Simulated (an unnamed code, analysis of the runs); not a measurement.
## linear Sn chain: one bond drawn out

Aim: how does the conductance of a linear Sn chain fall as one bond is opened?

Method: DFT PBEsol, plane waves, PAW; relaxation of a chain's period, in the first sound run; inputs show where later runs differ, in the unnamed code.

Most raw output is cut from this account.

### Step 1. Starting point

The cell holds 1 atom: 1 Sn. Its edges and angles: a = 7.500 Å, b = 7.500 Å, c = 2.585 Å, α = 90.0°, β = 90.0°, γ = 90.0°. Vacuum lies along a and b. The structure's axis is c.

### Step 2. Relaxing the period

Band widths follow the bond lengths, so the chain is relaxed first. The atoms and the third cell vector are free; the box across stays fixed as vacuum. Moments are seeded so that a magnetic state can form if it lies lower. A Fermi-Dirac smearing is set since the result may be a metal. The pressure printed is a third of the stress's trace over the whole box, vacuum included; only the stress along the axis is relaxed.

input.yaml

```yaml
crystal:
  lattice:
    - [7.5, 0.0, 0.0]
    - [0.0, 7.5, 0.0]
    - [0.0, 0.0, 2.5854]
  atoms:
    - { symbol: Sn, position: [0.5, 0.5, 0.0], spin: 0.5 }
magnetization:
  spin_polarized: true
kpoints:
  mp_grid: { grid: [1, 1, 31] }
scf:
  occupations: { method: fermi_dirac, width: 0.05 }
hamiltonian:
  xc: pbesol
relax:
  cell: { fix: [a, b, alpha, beta, gamma] }
  max_steps: 60
```

Command:

```sh
$ dft run input.yaml --threads 4 --pin off --max-ram 8192MiB --backend cpu --events-out ev --progress --plain --runs-dir out
```

Wall time 7 s (4 threads of Arm Neoverse V1, shared host); peak memory 0.41 GiB; 25 s of CPU time.

The steps of the relaxation:

```csv
step,energy less that of the first step (eV),largest force component (eV/Å),pressure (GPa),volume (Å³)
1,0.0000,0.0000,1.10,145.43
2,-0.0456,0.0000,0.14,152.37
3*,-0.0460,0.0000,0.14,152.37
4,-0.0460,0.0000,0.14,152.25
5,-0.0461,0.0000,0.16,151.62
6*,-0.0461,0.0000,0.16,151.62
```

Relaxation steps marked * repeat the geometry before them on a plane-wave basis chosen anew for their cell, so energy and pressure can jump there.

```csv
cell as run,before,after,change
c (Å),2.585,2.695,+4.3 %
```

The relaxed structure:

```
Sn
1.0
     7.50000    0.00000    0.00000
     0.00000    7.50000    0.00000
     0.00000    0.00000    2.69549
Sn
1
Cartesian
  3.7500 3.7500 0.0000
```

Numbers from this step:

| Item | Value |
| --- | --- |
| energy at zero smearing | -5948.2009 eV |
| cell length along the wire | 2.695 Å |

The cell's length comes to 2.695 Å with no moment.

### Step 3. The wire at its relaxed period

This step: DFT PBEsol, plane waves, PAW; channels and complex bands of a perfect chain (unnamed code).

At the relaxed period the Bloch states of the perfect chain are found at each energy: those that move forward count the open channels, and those that decay describe how a disturbance dies away inside the wire itself. An energy step of 0.035 eV is under the 0.039 eV that the program asks for its thermal average at 300 K.

input.yaml, the sections that differ from step 2:

```yaml
crystal:
  lattice:
    - [7.5, 0.0, 0.0]
    - [0.0, 7.5, 0.0]
    - [0.0, 0.0, 2.6954941938]
  atoms:
    - { symbol: Sn, position: [0.5, 0.5, 0.0] }
kpoints:
  mp_grid: { grid: [1, 1, 30] }
output:
  transmission:
    e_range: [-2, 2]
    de: 0.035
    kmesh: [1, 1]
    reduced_basis: true
    leads: [[0, 0]]
# scf, hamiltonian: as in step 2
# magnetization: removed
# relax: removed
```

Wall time 11 s (4 threads); peak memory 0.47 GiB; 35 s of CPU time.

This step gave:

```yaml
energy_at_zero_smearing: -5948.2084 eV
channels_at_the_energy_nearest_the_fermi_level_one_spin: 3
conductance_of_the_lead_as_this_run_defines_it: 3.000 G₀
band_gap: 0 eV
```

Table of open channels of the lead, one spin by energy, zero at the Fermi level:

```csv
energy (eV),"open channels of the lead, one spin"
-2.000,1
-1.790,1
-1.615,1
-1.405,1
-1.195,1
-0.985,1
-0.810,3
-0.600,3
-0.390,3
-0.215,3
-0.005,3
0.205,3
0.415,3
0.590,3
0.800,3
1.010,3
1.185,3
1.395,3
1.605,3
1.815,3
```

The slowest values at each energy, most degenerate partners merged, listed up to 1.5 1/Å. Table of Im kz of the slowest decaying states by energy, zero at the Fermi level:

```csv
energy (eV),decay 1 (Å⁻¹),decay 2 (Å⁻¹),decay 3 (Å⁻¹),decay 4 (Å⁻¹)
-2.0000,0.497,1.18,1.32,1.43
-1.7550,0.441,1.15,1.30,1.41
-1.5100,0.375,1.13,1.27,1.39
-1.2650,0.294,1.10,1.24,1.37
-0.9850,0.154,1.06,1.21,1.35
-0.7400,1.03,1.19,1.33,1.35
-0.4950,0.995,1.16,1.30,1.32
-0.2500,0.961,1.13,1.28,1.29
-0.0050,0.926,1.10,1.26,1.27
0.2400,0.890,1.07,1.24,1.24
0.4850,0.851,1.04,1.21,1.21
0.7650,0.806,1.00,1.18,1.19
1.0100,0.763,0.967,1.15,1.16
1.2550,0.719,0.932,1.12,1.14
1.5000,0.671,0.896,1.09,1.11
1.7450,0.619,0.859,1.06,1.08
```

By hand: the program gives 4.1323 × 10^14 S/m² over the cell's cross-section of 56.25 Å² = 5.625 × 10^-19 m², so one cell conducts 2.324 × 10^-4 S. Divided by G0 = 2e²/h = 7.748 × 10^-5 S this is 3.00 G0, a resistance of 4.30 kΩ.

At the computed energy nearest the Fermi level there are 3 channels a spin, and the thermal average gives 3.00 G₀.

### Step 4. Transmission, stretch of the bond -0.2 Å

This step: DFT PBEsol, plane waves, PAW; transmission of a junction in a chain (unnamed code).

System of this step: linear Sn chain. The cell holds 12 atoms: 12 Sn. Cell: a = 7.500 Å, b = 7.500 Å, c = 32.146 Å, α = 90.0°, β = 90.0°, γ = 90.0°. Vacuum lies along a and b. The structure's axis is c.

The cell is now read as a scatterer between two semi-infinite leads, named by two sites one period apart. The scattering states in its self-consistent potential are matched to the leads' states at each energy. One point across is taken, as for a wire in vacuum.

input.yaml

```yaml
crystal:
  lattice:
    - [7.5, 0.0, 0.0]
    - [0.0, 7.5, 0.0]
    - [0.0, 0.0, 32.1459303262]
  atoms:
    - { symbol: Sn, position: [0.5, 0.5, 0.0] }
    - { symbol: Sn, position: [0.5, 0.5, 0.083851802] }
    - { symbol: Sn, position: [0.5, 0.5, 0.167703605] }
    - { symbol: Sn, position: [0.5, 0.5, 0.251555407] }
    - { symbol: Sn, position: [0.5, 0.5, 0.335407209] }
    - { symbol: Sn, position: [0.5, 0.5, 0.419259011] }
    - { symbol: Sn, position: [0.5, 0.5, 0.496889186] }
    - { symbol: Sn, position: [0.5, 0.5, 0.580740989] }
    - { symbol: Sn, position: [0.5, 0.5, 0.664592791] }
    - { symbol: Sn, position: [0.5, 0.5, 0.748444593] }
    - { symbol: Sn, position: [0.5, 0.5, 0.832296395] }
    - { symbol: Sn, position: [0.5, 0.5, 0.916148198] }
kpoints:
  mp_grid: { grid: [1, 1, 4] }
scf:
  occupations: { method: fermi_dirac, width: 0.05 }
hamiltonian:
  xc: pbesol
output:
  transmission:
    e_range: [-2, 2]
    de: 0.035
    kmesh: [1, 1]
    reduced_basis: true
    leads: [[11, 0]]
  dos: { projected: true, e_range: [-4, 3] }
  write_potential: true
  write_density: true
  volumetric_format: npy
```

Wall time 46 s (4 threads); peak memory 2.9 GiB; 2.7 min of CPU time.

Numbers from this step:

| Item | Value |
| --- | --- |
| energy at zero smearing | -71378.3120 eV |
| transmission at the energy nearest the Fermi level, one spin | 2.938 |
| step of the lead's Hamiltonian | 5.4 meV |
| conductance of the junction | 2.938 G₀ |

The transmission, one spin by energy, zero at the Fermi level:

energy (eV), transmission, one spin and a bar from the least value:
```
    -2.00       0.98 
    -1.90       0.98 
    -1.79       0.98 
    -1.69       0.98 
    -1.58       0.98 
    -1.48       0.98 
    -1.37       0.98 
    -1.23       0.98 
    -1.12       0.98 
    -1.02       0.98 
    -0.92       0.98 
    -0.81       2.31 ####################
    -0.70       2.68 ##########################
    -0.60       2.79 ############################
    -0.49       2.85 #############################
    -0.39       2.88 #############################
    -0.28       2.91 #############################
    -0.18       2.92 ##############################
    -0.07       2.94 ##############################
    -0.01       2.94 ##############################
     0.07       2.94 ##############################
     0.17       2.94 ##############################
     0.28       2.93 ##############################
     0.38       2.92 ##############################
     0.48       2.91 ##############################
     0.59       2.90 #############################
     0.69       2.89 #############################
     0.80       2.89 #############################
     0.91       2.88 #############################
     1.01       2.88 #############################
     1.11       2.88 #############################
     1.22       2.88 #############################
     1.36       2.88 #############################
     1.47       2.88 #############################
     1.57       2.89 #############################
     1.68       2.89 #############################
     1.78       2.89 #############################
     1.89       2.89 #############################
     1.99       2.89 #############################
```

The open channels of the lead, one spin by energy, zero at the Fermi level:

```csv
energy (eV),"open channels of the lead, one spin"
-2.000,1
-1.790,1
-1.615,1
-1.405,1
-1.195,1
-0.985,1
-0.810,3
-0.600,3
-0.390,3
-0.215,3
-0.005,3
0.205,3
0.415,3
0.590,3
0.800,3
1.010,3
1.185,3
1.395,3
1.605,3
1.815,3
```

Projected DOS an atom over height of the atomic layer and energy from the Fermi level. Layers: Sn Sn Sn Sn Sn Sn Sn Sn Sn Sn Sn Sn (hydrogen named only where alone); broadened by a Gaussian of 0.15 eV, since few k-points sample the long cell.

Ten even steps from '0' (0.12 states/eV) to '9' (2.43 states/eV), each cell a mean:
```
323322332322
322322322322
231311313222
332322323333
332322323333
333422433333
535433453544
456433465455
887666678877
766799766777
111233211111
000000000000
000000000000
000000000000
000000000000
000000000000
000000000000
000000000000
000000000000
000000000000
000000000000
000000000000
```
Columns: height of the atomic layer (Å) from 2.70 to 32.1; rows upwards: energy from the Fermi level (eV) from -3.98 to 1.47.

By hand: the program gives 4.0467 × 10^14 S/m² over the cell's cross-section of 56.25 Å² = 5.625 × 10^-19 m², so one cell conducts 2.276 × 10^-4 S. Divided by G0 = 2e²/h = 7.748 × 10^-5 S this is 2.94 G0, a resistance of 4.39 kΩ.

The conductance is 2.94 G₀, with 3 channels a spin open in the lead. The lead's Hamiltonian steps by 5.4 meV, which the program lets pass, though it counts in the error estimate.

### Step 5. The open system, stretch of the bond 0.3 Å

The bond is now opened by 0.3 Å, the other bonds kept.

The cell differs from the one that the last finished run ended in (c 32.146 → 32.646 Å).

input.yaml, the sections that differ from step 4:

```yaml
crystal:
  lattice:
    - [7.5, 0.0, 0.0]
    - [0.0, 7.5, 0.0]
    - [0.0, 0.0, 32.6459303262]
  atoms:
    - { symbol: Sn, position: [0.5, 0.5, 0.0] }
    - { symbol: Sn, position: [0.5, 0.5, 0.082567541] }
    - { symbol: Sn, position: [0.5, 0.5, 0.165135082] }
    - { symbol: Sn, position: [0.5, 0.5, 0.247702623] }
    - { symbol: Sn, position: [0.5, 0.5, 0.330270164] }
    - { symbol: Sn, position: [0.5, 0.5, 0.412837705] }
    - { symbol: Sn, position: [0.5, 0.5, 0.504594753] }
    - { symbol: Sn, position: [0.5, 0.5, 0.587162295] }
    - { symbol: Sn, position: [0.5, 0.5, 0.669729836] }
    - { symbol: Sn, position: [0.5, 0.5, 0.752297377] }
    - { symbol: Sn, position: [0.5, 0.5, 0.834864918] }
    - { symbol: Sn, position: [0.5, 0.5, 0.917432459] }
# kpoints, scf, hamiltonian, output: as in step 4
```

Elapsed: 45 s, on 4 threads; peak memory 3 GiB; 2.6 min of CPU time.

Numbers from this step:

```yaml
energy_at_zero_smearing: -71378.3974 eV
transmission_at_the_energy_nearest_the_fermi_level_one_spin: 2.835
step_of_the_lead_s_hamiltonian: 5.8 meV
conductance_of_the_junction: 2.834 G₀
```

The transmission, one spin by energy, zero at the Fermi level:

```csv
energy (eV),"transmission, one spin"
-2.000,0.944
-1.895,0.944
-1.790,0.945
-1.685,0.945
-1.615,0.946
-1.510,0.946
-1.405,0.947
-1.300,0.948
-1.195,0.949
-1.090,0.950
-0.985,0.950
-0.915,0.951
-0.810,1.79
-0.705,2.26
-0.600,2.49
-0.495,2.61
-0.390,2.69
-0.285,2.76
-0.215,2.79
-0.110,2.82
-0.005,2.84
0.030,2.84
0.100,2.83
0.205,2.82
0.310,2.81
0.415,2.78
0.485,2.77
0.590,2.75
0.695,2.73
0.800,2.72
0.905,2.72
1.010,2.72
1.115,2.72
1.185,2.72
1.290,2.72
1.395,2.72
1.500,2.73
1.605,2.73
1.710,2.74
1.815,2.74
1.885,2.74
```

Projected DOS an atom over height of the atomic layer and energy from the Fermi level. Layers: Sn Sn Sn Sn Sn Sn Sn Sn Sn Sn Sn Sn (hydrogen named only where alone); broadened by a Gaussian of 0.15 eV, since few k-points sample the long cell.

Ten even steps from '_' (0.05 states/eV) to '@' (2.34 states/eV), each cell a mean:
```
..==::::----::::==..----
::==::::----::::==::----
--::--::====::--::--::::
--::==::====::==::------
==--==::====::==--==----
--====--++++--====--====
==++====****====++==++++
**++==########==++**++++
%%##@@@@####@@@@##%%%%%%
##%%%%**====**%%%%######
........____............
________________________
________________________
________________________
________________________
________________________
________________________
________________________
________________________
________________________
________________________
________________________
```
Columns: height of the atomic layer (Å) from 2.70 to 32.6 (not evenly spaced); rows upwards: energy from the Fermi level (eV) from -3.98 to 1.47.

The conductance is 2.83 G₀, with 3 channels a spin open in the lead. The conductance is 0.96 times that of the last run that gave one. The lead's Hamiltonian steps by 5.8 meV, which the program lets pass, though it counts in the error estimate.

### Step 6. Conductance and thermopower from T(E)

This step: Landauer integrals over the computed T(E), interpolated linearly between its energies (analysis of the runs above).

Conductance and thermopower are moments of T(E) over the thermal window; sliding the window along E stands for a gate that leaves T(E) rigid.

This step gave:

```
conductance at 300 K, interpolated from T(E) : 2.834 G₀
thermopower at 300 K                         : -0.1515 μV/K
Lorenz number over L0                        : 0.9978
```

T(E) held rigid; rough near sharp steps of T(E). Table of conductance at 300 K by shift of the leads' level:

```csv
shift of the leads' level (eV),conductance at 300 K (G₀)
-1.65,0.945
-1.55,0.946
-1.40,0.947
-1.30,0.948
-1.20,0.949
-1.10,0.949
-0.95,0.973
-0.85,1.40
-0.75,2.07
-0.65,2.38
-0.50,2.60
-0.40,2.69
-0.30,2.75
-0.15,2.81
-0.05,2.83
0.05,2.84
0.15,2.83
0.30,2.81
0.40,2.79
0.50,2.77
0.65,2.74
0.75,2.73
0.85,2.72
0.95,2.72
1.10,2.72
1.20,2.72
1.30,2.72
1.40,2.72
1.55,2.73
1.65,2.73
```

T(E) held rigid; rough near sharp steps of T(E). The thermopower at 300 K by shift of the leads' level:

```csv
shift of the leads' level (eV),thermopower at 300 K (μV/K)
-1.65,-0.0426
-1.55,-0.0489
-1.45,-0.0541
-1.40,-0.0562
-1.30,-0.0596
-1.20,-0.0618
-1.10,-0.121
-1.05,-0.425
-0.95,-9.08
-0.85,-38.2
-0.75,-16.3
-0.65,-6.91
-0.60,-4.83
-0.50,-2.79
-0.40,-1.96
-0.30,-1.44
-0.20,-0.963
-0.15,-0.738
-0.05,-0.329
0.05,0.00632
0.15,0.263
0.20,0.360
0.30,0.492
0.40,0.539
0.50,0.511
0.60,0.429
0.65,0.376
0.75,0.263
0.85,0.155
0.95,0.0661
1.05,-0.00114
1.10,-0.0267
1.20,-0.0634
1.30,-0.0849
1.40,-0.0951
1.45,-0.0969
1.55,-0.0950
1.65,-0.0864
```

The two levels move by half the bias each and T(E) is held rigid. Table of current from the zero-bias T(E) by bias:

```csv
bias (V),current from the zero-bias T(E) (μA)
0.000,0
0.100,22.0
0.200,43.9
0.300,65.8
0.400,87.6
0.500,109
0.600,131
0.700,152
0.800,174
0.900,195
1.000,216
1.100,236
1.200,257
1.300,277
1.400,296
1.500,315
1.600,333
1.700,350
1.800,365
1.900,380
2.000,394
```

By hand, Mott's formula: S = −(π²k²T/3e) d ln T/dE, and π²k²T/3e = 7.33 μV/K × eV at 300 K. The computed T is 2.83 at -0.075 eV and 2.84 at +0.065 eV, so d ln T/dE ≈ 0.0221 per eV and S ≈ -0.162 μV/K, against -0.152 from the integrals.

The thermopower is -0.152 μV/K. The Lorenz ratio is 1.00, where the Wiedemann-Franz law gives 1. Moving the level by up to 0.1 eV either way gives -0.52 to 0.14 μV/K.

### Step 7. The open system, stretch of the bond 0.7 Å

This step: DFT PBEsol, plane waves, PAW; transmission of a junction in a chain (unnamed code).

The bond is now opened by 0.7 Å, the other bonds kept.

The cell differs from the one that the last finished run ended in (c 32.646 → 33.046 Å).

input.yaml, the sections that differ from step 5:

```yaml
crystal:
  lattice:
    - [7.5, 0.0, 0.0]
    - [0.0, 7.5, 0.0]
    - [0.0, 0.0, 33.0459303262]
  atoms:
    - { symbol: Sn, position: [0.5, 0.5, 0.0] }
    - { symbol: Sn, position: [0.5, 0.5, 0.081568113] }
    - { symbol: Sn, position: [0.5, 0.5, 0.163136227] }
    - { symbol: Sn, position: [0.5, 0.5, 0.24470434] }
    - { symbol: Sn, position: [0.5, 0.5, 0.326272454] }
    - { symbol: Sn, position: [0.5, 0.5, 0.407840567] }
    - { symbol: Sn, position: [0.5, 0.5, 0.510591319] }
    - { symbol: Sn, position: [0.5, 0.5, 0.592159433] }
    - { symbol: Sn, position: [0.5, 0.5, 0.673727546] }
    - { symbol: Sn, position: [0.5, 0.5, 0.75529566] }
    - { symbol: Sn, position: [0.5, 0.5, 0.836863773] }
    - { symbol: Sn, position: [0.5, 0.5, 0.918431887] }
# kpoints, scf, hamiltonian, output: as in step 5
```

Run time: 60 s. Hardware: 4 threads; peak memory 3 GiB; 3.5 min of CPU time.

Transmission, one spin against energy, zero at the Fermi level:

energy (eV), transmission, one spin and a bar from the least value:
```
   -2.000       0.70 
   -1.790       0.71 
   -1.615       0.71 
   -1.405       0.72 
   -1.195       0.73 #
   -0.985       0.74 #
   -0.810       0.93 #####
   -0.600       1.36 ##############
   -0.390       1.72 #####################
   -0.215       1.98 ##########################
   -0.005       2.15 ##############################
    0.030       2.16 ##############################
    0.205       2.11 #############################
    0.415       1.98 ##########################
    0.590       1.89 #########################
    0.800       1.84 ########################
    1.010       1.83 #######################
    1.185       1.84 ########################
    1.395       1.87 ########################
    1.605       1.90 #########################
    1.815       1.93 #########################
```

The conductance is 2.15 G₀, with 3 channels a spin open in the lead. The conductance is 0.76 times that of the last run that gave one. The lead's Hamiltonian steps by 11.7 meV, which the program lets pass, though it counts in the error estimate.

### Step 8. Transmission between the leads, stretch of the bond 1.2 Å

The bond is now opened by 1.2 Å, the other bonds kept.

The cell differs from the one that the last finished run ended in (c 33.046 → 33.546 Å).

input.yaml, the sections that differ from step 7:

```yaml
crystal:
  lattice:
    - [7.5, 0.0, 0.0]
    - [0.0, 7.5, 0.0]
    - [0.0, 0.0, 33.5459303262]
  atoms:
    - { symbol: Sn, position: [0.5, 0.5, 0.0] }
    - { symbol: Sn, position: [0.5, 0.5, 0.080352346] }
    - { symbol: Sn, position: [0.5, 0.5, 0.160704692] }
    - { symbol: Sn, position: [0.5, 0.5, 0.241057037] }
    - { symbol: Sn, position: [0.5, 0.5, 0.321409383] }
    - { symbol: Sn, position: [0.5, 0.5, 0.401761729] }
    - { symbol: Sn, position: [0.5, 0.5, 0.517885925] }
    - { symbol: Sn, position: [0.5, 0.5, 0.598238271] }
    - { symbol: Sn, position: [0.5, 0.5, 0.678590617] }
    - { symbol: Sn, position: [0.5, 0.5, 0.758942963] }
    - { symbol: Sn, position: [0.5, 0.5, 0.839295308] }
    - { symbol: Sn, position: [0.5, 0.5, 0.919647654] }
# kpoints, scf, hamiltonian, output: as in step 7
```

The job ended after 39 s (4 threads; peak memory 3 GiB; 2.4 min of CPU time).

The conductance is 1.09 G₀, with 3 channels a spin open in the lead. The conductance is 0.51 times that of the last run that gave one. The lead's Hamiltonian steps by 13.1 meV, which the program lets pass, though it counts in the error estimate.

[end of part 1 of 2]

[Logs are printed without paths, hosts, clocks, repeated set-up lines and the standing remarks that a program may print on its own settings, such as how far it seeks lower states.]

[Hosts, paths, dates, database ids (printed as entryN), source tags and the programs' standing remarks are cut or masked in the printed files.]
